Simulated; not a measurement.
# SnSe2 monolayer (1T): optical mode 4 Eu to Bu single part against strain, fitted and tested on a withheld row

System: SnSe2 monolayer (1T), 1 Sn and 2 Se in the cell. From the study “SnSe2 monolayer (1T): modes against uniaxial strain along a, the zigzag direction, with the width clamped”.

Method: DFT PBE, scalar-relativistic, plane waves, PAW; PAW set soft_1. Settings shared by all rows: cutoff 420 eV. The width is clamped, so the contraction across the strain that a free sheet shows is left out. These are harmonic frequencies at zero temperature: anharmonic shifts, linewidths and thermal expansion are left out. Spin-orbit coupling is left out, which can matter for the heavy elements here. The starting cell was built on a prototype and not taken from a measurement. Only the zone centre was solved, so an instability at another wavevector cannot show here. In a sheet the LO-TO splitting vanishes at the zone centre, so no such term is missing here.

Optical modes are counted from below at rest and tracked from member to member by their patterns, and modes that stay within 0.3 cm⁻¹ of each other stand once; the cell is clamped and the atoms are relaxed.

The table, with one value held back:

| strain (%) | optical mode 4 Eu to Bu single part (cm⁻¹) |
| --- | --- |
| -3 | 137.51 |
| -2 | ? |
| -1 | 137.58 |
| 0 | 137.75 |
| 1 | 138.07 |
| 2 | 138.42 |
| 3 | 138.90 |
| 4 | 139.37 |
| 5 | 139.77 |

What optical mode 4 Eu to Bu single part should the row at strain = -2 % hold? Fit a suitable law to the other rows.

**Law.** A mode that keeps its pattern shifts smoothly with strain, linearly at first; a cubic holds the slope and its change. In symbols, ω = c0 + c1 x + c2 x² + c3 x³, x in %, with optical mode 4 Eu to Bu single part in cm⁻¹.

**Fit.** Least squares on 8 rows gives c0 = 137.763, c1 = 0.26517, c2 = 0.048697 and c3 = -0.0041388.

| strain (%) | computed | fit | computed − fit |
| --- | --- | --- | --- |
| -3 | 137.51 | 137.518 | -0.008 |
| -1 | 137.58 | 137.551 | 0.029 |
| 0 | 137.75 | 137.763 | -0.013 |
| 1 | 138.07 | 138.073 | -0.003 |
| 2 | 138.42 | 138.455 | -0.035 |
| 3 | 138.90 | 138.885 | 0.015 |
| 4 | 139.37 | 139.338 | 0.032 |
| 5 | 139.77 | 139.789 | -0.019 |

At zero strain the mode shifts by 0.265 cm⁻¹, or 0.192 %, for each percent of strain.

**Prediction.** At strain = -2 % the law predicts 137.461 cm⁻¹. The computed value is 137.45 cm⁻¹, 0.011 below the prediction (under 0.1 % of it). The row lies between fitted rows, so this is an interpolation. The miss is smaller than the rms residual of the fit, 0.022.

Measured cost of this study's runs, whether or not they are used above (PBE, SnSe2, 3 atoms, cutoff 420 eV), all on 4 threads of Arm Neoverse V2, shared host:

| run | k-mesh | runs | wall time |
| --- | --- | --- | --- |
| cell relaxation | 6×6×1 | 1 | 9.1 s |
| cell relaxation | 9×9×1 | 2 | 12 to 13 s each |
| DFPT phonons | 9×9×1 | 9 | 50 to 71 s each |
| relaxation of atoms | 9×9×1 | 8 | 15 to 20 s each |

[Hosts, paths, dates, database ids (printed as entryN), source tags and the programs' standing remarks are cut or masked in the printed files.]
